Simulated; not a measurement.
## Stretching the linear Co chain

Aim: how do moment and conductance of the linear Co chain follow its length?

Program: an electronic-structure code. Level of theory: DFT PBE, plane waves, PAW; relaxation of a chain's period, in the first sound run; inputs show where later runs differ. Results are calculated unless marked as measured.

Most raw output is cut from this account.

## (1) The structure

The cell holds 1 atom: 1 Co. Its edges and angles: a = 7.500 Å, b = 7.500 Å, c = 2.344 Å, α = 90.0°, β = 90.0°, γ = 90.0°. Vacuum lies along a and b. The structure's axis is c.

## (2) The relaxed wire

Band widths follow the bond lengths, so the chain is relaxed first. The atoms and the third cell vector are free; the box across stays fixed as vacuum. Moments are seeded so that a magnetic state can form if it lies lower. A Fermi-Dirac smearing is set since the result may be a metal. The pressure printed is a third of the stress's trace over the whole box, vacuum included; only the stress along the axis is relaxed.

File input.yaml:

```yaml
crystal:
  lattice:
    - [7.5, 0.0, 0.0]
    - [0.0, 7.5, 0.0]
    - [0.0, 0.0, 2.3436]
  atoms:
    - { symbol: Co, position: [0.5, 0.5, 0.0], spin: 2.0 }
magnetization:
  spin_polarized: true
kpoints:
  mp_grid: { grid: [1, 1, 35] }
scf:
  occupations: { method: fermi_dirac, width: 0.05 }
hamiltonian:
  xc: pbe
relax:
  cell: { fix: [a, b, alpha, beta, gamma] }
  max_steps: 60
```

On the command line:

```bash
> dft run input.yaml --threads 4 --pin off --max-ram 8192MiB --backend cpu --events-out ev --progress --plain --runs-dir out
```

Run time: 7.2 s. Hardware: 4 threads of Arm Neoverse V1, shared host; peak memory 0.4 GiB.

Relaxation path:

```csv
step,energy less that of the first step (eV),largest force component (eV/Å),pressure (GPa),volume (Å³)
1,0.0000,0.0000,-0.76,131.83
2,-0.0257,0.0000,-0.56,129.40
3,-0.0440,0.0000,0.04,123.99
4,-0.0452,0.0000,-0.12,125.27
5,-0.0453,0.0000,-0.10,125.10
6*,-0.0446,0.0000,-0.10,125.10
```

Relaxation steps marked * repeat the geometry before them on a plane-wave basis chosen anew for their cell, so energy and pressure can jump there.

```csv
cell as run,before,after,change
c (Å),2.344,2.224,-5.1 %
```

The relaxed structure:

```cif
data_structure
_symmetry_space_group_name_H-M 'P 1'
_symmetry_Int_Tables_number 1
_cell_length_a 7.5000
_cell_length_b 7.5000
_cell_length_c 2.2239
_cell_angle_alpha 90.000
_cell_angle_beta 90.000
_cell_angle_gamma 90.000
_cell_volume 125.10
loop_
_atom_site_label
_atom_site_type_symbol
_atom_site_fract_x
_atom_site_fract_y
_atom_site_fract_z
_atom_site_occupancy
Co1 Co 0.50000 0.50000 0.00000 1
```

This step gave:

| Property | Result |
| --- | --- |
| energy at zero smearing | -5123.0343 eV |
| total moment | 2.246 μB |
| absolute moment | 2.269 μB |
| cell length along the wire | 2.224 Å |

Site moment by atom:

```csv
atom,site moment (μB)
Co1,2.06
```

The cell's length comes to 2.224 Å with an absolute moment of 2.27 μB a cell.

## (3) At a set period, period over the relaxed period 0.88, k-mesh 1×1×41

This step: DFT PBE, plane waves, PAW; channels and complex bands of a perfect chain.

The period is set to 0.88 times the relaxed one: shorter bonds widen the bands.

The cell differs from the one that the last finished run ended in (c 2.224 → 1.957 Å).

input.yaml, the sections that differ from step 2:

```yaml
crystal:
  lattice:
    - [7.5, 0.0, 0.0]
    - [0.0, 7.5, 0.0]
    - [0.0, 0.0, 1.9570488673]
  atoms:
    - { symbol: Co, position: [0.5, 0.5, 0.0], spin: 2.06 }
kpoints:
  mp_grid: { grid: [1, 1, 41] }
output:
  transmission:
    e_range: [-2, 2]
    de: 0.035
    kmesh: [1, 1]
    reduced_basis: true
    leads: [[0, 0]]
  stress: true
# magnetization, scf, hamiltonian: as in step 2
# relax: removed
```

Elapsed: 20 s, on 4 threads; peak memory 0.46 GiB.

Numbers from this step:

```yaml
energy_at_zero_smearing: -5122.7269 eV
total_moment: 2.107 μB
absolute_moment: 2.124 μB
channels_at_the_energy_nearest_the_fermi_level_spin_up: 1
channels_at_the_energy_nearest_the_fermi_level_spin_down: 6
conductance_of_the_lead_as_this_run_defines_it: 3.507 G₀
band_gap: 0 eV
```

Open channels of the lead against energy, zero at the Fermi level:

```csv
energy (eV),spin up,spin down
-2.000,6,3
-1.790,6,3
-1.615,6,4
-1.405,4,4
-1.195,4,4
-0.985,4,4
-0.810,4,4
-0.600,4,6
-0.390,4,6
-0.215,3,6
-0.005,1,6
0.205,1,6
0.415,1,6
0.590,1,6
0.800,1,4
1.010,1,4
1.185,1,4
1.395,1,4
1.605,1,4
1.815,1,4
```

Site moment by atom:

```csv
atom,site moment (μB)
Co1,1.88
```

At the computed energy nearest the Fermi level there are 1 spin-up and 6 spin-down channels, and the thermal average gives 3.51 G₀.

## (4) At a set period, period over the relaxed period 0.92, k-mesh 1×1×40

The period is set to 0.92 times the relaxed one: shorter bonds widen the bands.

The cell differs from the one that the last finished run ended in (c 1.957 → 2.046 Å).

input.yaml: that of step 3 with these lines changed.

```diff
@@ -4,3 +4,3 @@
     - [0.0, 7.5, 0.0]
-    - [0.0, 0.0, 1.9570488673]
+    - [0.0, 0.0, 2.046005634]
   atoms:
@@ -10,3 +10,3 @@
 kpoints:
-  mp_grid: { grid: [1, 1, 41] }
+  mp_grid: { grid: [1, 1, 40] }
 scf:
```

Run time: 18 s. Hardware: 4 threads; peak memory 0.46 GiB; 62 s of CPU time.

At the computed energy nearest the Fermi level there are 1 spin-up and 6 spin-down channels, and the thermal average gives 3.50 G₀.

## (5) At a set period, period over the relaxed period 0.96, k-mesh 1×1×38

The period is set to 0.96 times the relaxed one: shorter bonds widen the bands.

The cell differs from the one that the last finished run ended in (c 2.046 → 2.135 Å).

input.yaml: that of step 4 with these lines changed.

```diff
@@ -4,3 +4,3 @@
     - [0.0, 7.5, 0.0]
-    - [0.0, 0.0, 2.046005634]
+    - [0.0, 0.0, 2.1349624007]
   atoms:
@@ -10,3 +10,3 @@
 kpoints:
-  mp_grid: { grid: [1, 1, 40] }
+  mp_grid: { grid: [1, 1, 38] }
 scf:
```

Run time: 53 s. Hardware: 4 threads; peak memory 0.51 GiB.

At the computed energy nearest the Fermi level there are 1 spin-up and 4 spin-down channels, and the thermal average gives 2.51 G₀.

For the conductance of the lead as this run defines it, step 3 gave 3.51 G₀; this run, with period over the relaxed period 0.96 and k-mesh 1×1×38, gives 2.51 G₀ (-29 %).

## (6) The chain at a fixed length, period over the relaxed period 1, k-mesh 1×1×36

The period is set to 1.0 times the relaxed one, as the point of reference.

input.yaml: that of step 5 with these lines changed.

```diff
@@ -4,3 +4,3 @@
     - [0.0, 7.5, 0.0]
-    - [0.0, 0.0, 2.1349624007]
+    - [0.0, 0.0, 2.2239191674]
   atoms:
@@ -10,3 +10,3 @@
 kpoints:
-  mp_grid: { grid: [1, 1, 38] }
+  mp_grid: { grid: [1, 1, 36] }
 scf:
```

Elapsed: 30 s, on 4 threads; peak memory 0.5 GiB; 1.8 min of CPU time.

Table of open channels of the lead by energy, zero at the Fermi level:

```csv
energy (eV),spin up,spin down
-2.000,4,1
-1.790,5,1
-1.615,5,1
-1.405,5,3
-1.195,4,3
-0.985,3,3
-0.810,1,5
-0.600,1,5
-0.390,1,5
-0.215,1,5
-0.005,1,4
0.205,1,4
0.415,1,5
0.590,1,5
0.800,1,5
1.010,1,5
1.185,1,3
1.395,1,1
1.605,1,1
1.815,1,1
```

At the computed energy nearest the Fermi level there are 1 spin-up and 4 spin-down channels, and the thermal average gives 2.50 G₀.

Between step 3 and this run (period over the relaxed period 1 and k-mesh 1×1×36) the value for the conductance of the lead as this run defines it moves from 3.51 G₀ to 2.50 G₀ (-29 %).

## (7) At a set period, period over the relaxed period 1.04, k-mesh 1×1×35

The period is set to 1.04 times the relaxed one: longer bonds narrow the bands.

The cell differs from the one that the last finished run ended in (c 2.224 → 2.313 Å).

input.yaml: that of step 6 with these lines changed.

```diff
@@ -4,3 +4,3 @@
     - [0.0, 7.5, 0.0]
-    - [0.0, 0.0, 2.2239191674]
+    - [0.0, 0.0, 2.3128759341]
   atoms:
@@ -10,3 +10,3 @@
 kpoints:
-  mp_grid: { grid: [1, 1, 36] }
+  mp_grid: { grid: [1, 1, 35] }
 scf:
```

Elapsed: 29 s, on 4 threads; peak memory 0.49 GiB.

At the computed energy nearest the Fermi level there are 1 spin-up and 4 spin-down channels, and the thermal average gives 2.50 G₀. The change of length costs 0.026 eV a cell and leaves an absolute moment of 2.32 μB a cell.

For the conductance of the lead as this run defines it, step 3 gave 3.51 G₀; this run, with period over the relaxed period 1.04 and k-mesh 1×1×35, gives 2.50 G₀ (-29 %).

## (8) At a set period, period over the relaxed period 1.08, k-mesh 1×1×34

The period is set to 1.08 times the relaxed one: longer bonds narrow the bands.

The cell differs from the one that the last finished run ended in (c 2.313 → 2.402 Å).

input.yaml: that of step 7 with these lines changed.

```diff
@@ -4,3 +4,3 @@
     - [0.0, 7.5, 0.0]
-    - [0.0, 0.0, 2.3128759341]
+    - [0.0, 0.0, 2.4018327008]
   atoms:
@@ -10,3 +10,3 @@
 kpoints:
-  mp_grid: { grid: [1, 1, 35] }
+  mp_grid: { grid: [1, 1, 34] }
 scf:
```

Run time: 30 s. Hardware: 4 threads; peak memory 0.51 GiB; 1.8 min of CPU time.

At the computed energy nearest the Fermi level there are 1 spin-up and 4 spin-down channels, and the thermal average gives 2.50 G₀. The change of length costs 0.093 eV a cell and leaves an absolute moment of 2.35 μB a cell.

Between step 3 and this run (period over the relaxed period 1.08 and k-mesh 1×1×34) the value for the conductance of the lead as this run defines it moves from 3.51 G₀ to 2.50 G₀ (-29 %).

## (9) At a set period, period over the relaxed period 1.13, k-mesh 1×1×32

The period is set to 1.13 times the relaxed one: longer bonds narrow the bands.

The cell differs from the one that the last finished run ended in (c 2.402 → 2.513 Å).

input.yaml: that of step 8 with these lines changed.

```diff
@@ -4,3 +4,3 @@
     - [0.0, 7.5, 0.0]
-    - [0.0, 0.0, 2.4018327008]
+    - [0.0, 0.0, 2.5130286592]
   atoms:
@@ -10,3 +10,3 @@
 kpoints:
-  mp_grid: { grid: [1, 1, 34] }
+  mp_grid: { grid: [1, 1, 32] }
 scf:
```

Run time: 72 s. Hardware: 4 threads; peak memory 0.61 GiB.

At the computed energy nearest the Fermi level there are 1 spin-up and 2 spin-down channels, and the thermal average gives 1.54 G₀. The change of length costs 0.208 eV a cell and leaves an absolute moment of 2.36 μB a cell.

For the conductance of the lead as this run defines it, step 3 gave 3.51 G₀; this run, with period over the relaxed period 1.13 and k-mesh 1×1×32, gives 1.54 G₀ (-56 %).

## (10) The chain at a fixed length, period over the relaxed period 1.2, k-mesh 1×1×30

The period is set to 1.2 times the relaxed one: longer bonds narrow the bands.

The cell differs from the one that the last finished run ended in (c 2.513 → 2.669 Å).

input.yaml: that of step 9 with these lines changed.

```diff
@@ -4,3 +4,3 @@
     - [0.0, 7.5, 0.0]
-    - [0.0, 0.0, 2.5130286592]
+    - [0.0, 0.0, 2.6687030009]
   atoms:
@@ -10,3 +10,3 @@
 kpoints:
-  mp_grid: { grid: [1, 1, 32] }
+  mp_grid: { grid: [1, 1, 30] }
 scf:
```

Wall time 84 s (4 threads); peak memory 0.51 GiB; 5.1 min of CPU time.

At the computed energy nearest the Fermi level there are 1 spin-up and 2 spin-down channels, and the thermal average gives 1.50 G₀. The change of length costs 0.382 eV a cell and leaves an absolute moment of 2.42 μB a cell.

For the conductance of the lead as this run defines it, step 3 gave 3.51 G₀; this run, with period over the relaxed period 1.2 and k-mesh 1×1×30, gives 1.50 G₀ (-57 %).

## (11) At a set period, period over the relaxed period 1.3, k-mesh 1×1×28

The period is set to 1.3 times the relaxed one: longer bonds narrow the bands.

The cell differs from the one that the last finished run ended in (c 2.669 → 2.891 Å).

input.yaml: that of step 10 with these lines changed.

```diff
@@ -4,3 +4,3 @@
     - [0.0, 7.5, 0.0]
-    - [0.0, 0.0, 2.6687030009]
+    - [0.0, 0.0, 2.8910949177]
   atoms:
@@ -10,3 +10,3 @@
 kpoints:
-  mp_grid: { grid: [1, 1, 30] }
+  mp_grid: { grid: [1, 1, 28] }
 scf:
```

Elapsed: 61 s, on 4 threads; peak memory 0.47 GiB.

The open channels of the lead by energy, zero at the Fermi level:

```csv
energy (eV),spin up,spin down
-2.000,2,1
-1.895,2,1
-1.790,2,1
-1.685,1,1
-1.615,2,1
-1.510,0,1
-1.405,1,1
-1.300,1,1
-1.195,1,1
-1.090,1,1
-0.985,1,1
-0.915,1,1
-0.810,1,1
-0.705,1,1
-0.600,1,2
-0.495,1,4
-0.390,1,0
-0.285,1,2
-0.215,1,2
-0.110,1,2
-0.005,1,2
0.100,1,2
0.205,1,2
0.310,1,1
0.415,1,1
0.485,1,1
0.590,1,2
0.695,1,2
0.800,1,1
0.905,1,2
1.010,1,1
1.115,1,1
1.185,1,1
1.290,1,1
1.395,1,1
1.500,1,1
1.605,1,1
1.710,1,1
1.815,1,1
1.885,1,1
```

At the computed energy nearest the Fermi level there are 1 spin-up and 2 spin-down channels, and the thermal average gives 1.50 G₀. The change of length costs 0.650 eV a cell and leaves an absolute moment of 2.41 μB a cell.

Between step 3 and this run (period over the relaxed period 1.3 and k-mesh 1×1×28) the value for the conductance of the lead as this run defines it moves from 3.51 G₀ to 1.50 G₀ (-57 %).

## (12) Comparing the runs

Times are for 4 threads of Arm Neoverse V1, shared host. Results by setting:

```csv
no.,period over the relaxed period,conductance of the lead as this run defines it (G₀),absolute moment (μB),energy at zero smearing less the lowest (eV),time,memory (GiB)
1,0.88,3.507,2.124,0.3074,20 s,0.46
2,0.92,3.500,2.177,0.1260,18 s,0.46
3,0.96,2.505,2.233,0.03250,53 s,0.51
4,1,2.501,2.288,0,30 s,0.5
5,1.04,2.500,2.322,0.02556,29 s,0.49
6,1.08,2.500,2.346,0.09278,30 s,0.51
7,1.13,1.543,2.365,0.2084,72 s,0.61
8,1.2,1.500,2.416,0.3820,84 s,0.51
9,1.3,1.500,2.409,0.6498,61 s,0.47
```

## (13) A varied input

This step: DFT PBE, plane waves, PAW; channels and complex bands of a perfect chain; changed: kpoints.mp_grid.grid = [1, 1, 12], hamiltonian.pseudopotentials = {"kind": "paw_fr"}, magnetization = {"noncollinear": true, "spin_orbit": true}.

The atoms of the run at the relaxed period are kept and the input is varied, to see whether the result depends on it.

input.yaml, the sections that differ from step 11:

```yaml
crystal:
  lattice:
    - [7.5, 0.0, 0.0]
    - [0.0, 7.5, 0.0]
    - [0.0, 0.0, 2.2239191674]
  atoms:
    - { symbol: Co, position: [0.5, 0.5, 0.0], spin: 2.06, spin_axis: [0, 0, 1] }
magnetization:
  noncollinear: true
  spin_orbit: true
kpoints:
  mp_grid: { grid: [1, 1, 12] }
hamiltonian:
  xc: pbe
  pseudopotentials: { kind: paw_fr }
# scf, output: as in step 11
```

Elapsed: 0.07 s, on 4 threads; peak memory 0.08 GiB.

The input was rejected at the start.

The program's message: “Error: inconsistent input (output.transmission.reduced_basis, magnetization.noncollinear): a run with two-component spinors is solved on all plane waves alone: leave reduced_basis out”

## (14) What came out

| Item | Value |
| --- | --- |
| relaxed cell length | 2.224 Å |
| conductance at period × 0.88 | 3.51 G₀ |
| conductance at period × 1.0 | 2.50 G₀ |
| conductance at period × 1.13 | 1.54 G₀ |
| conductance at period × 1.3 | 1.50 G₀ |
| absolute moment at period × 0.88 | 2.12 μB |
| absolute moment at period × 1.0 | 2.29 μB |
| absolute moment at period × 1.3 | 2.41 μB |

The conductance goes from 3.51 G₀ at the shortest period to 1.50 G₀ at the longest, as band edges move through the Fermi level. Transport is coherent and elastic here: the atoms are frozen, so scattering by vibrations plays no part. No search over magnetic orders was made; another may lie lower. For the perfect chain only parallel moments were started; its antiparallel and spiral orders were not tested. Conductances of a perfect chain off the multiples of half a G0 come from band edges within the thermal window; the square box also splits pairs of bands that an isolated chain keeps degenerate, which moves such edges. The lead's cell of one atom keeps the chain straight and evenly spaced; a zigzag or dimerised form may lie lower.

[Logs are printed without paths, hosts, clocks, repeated set-up lines and the standing remarks that a program may print on its own settings, such as how far it seeks lower states.]

[Hosts, paths, dates, database ids (printed as entryN), source tags and the programs' standing remarks are cut or masked in the printed files.]
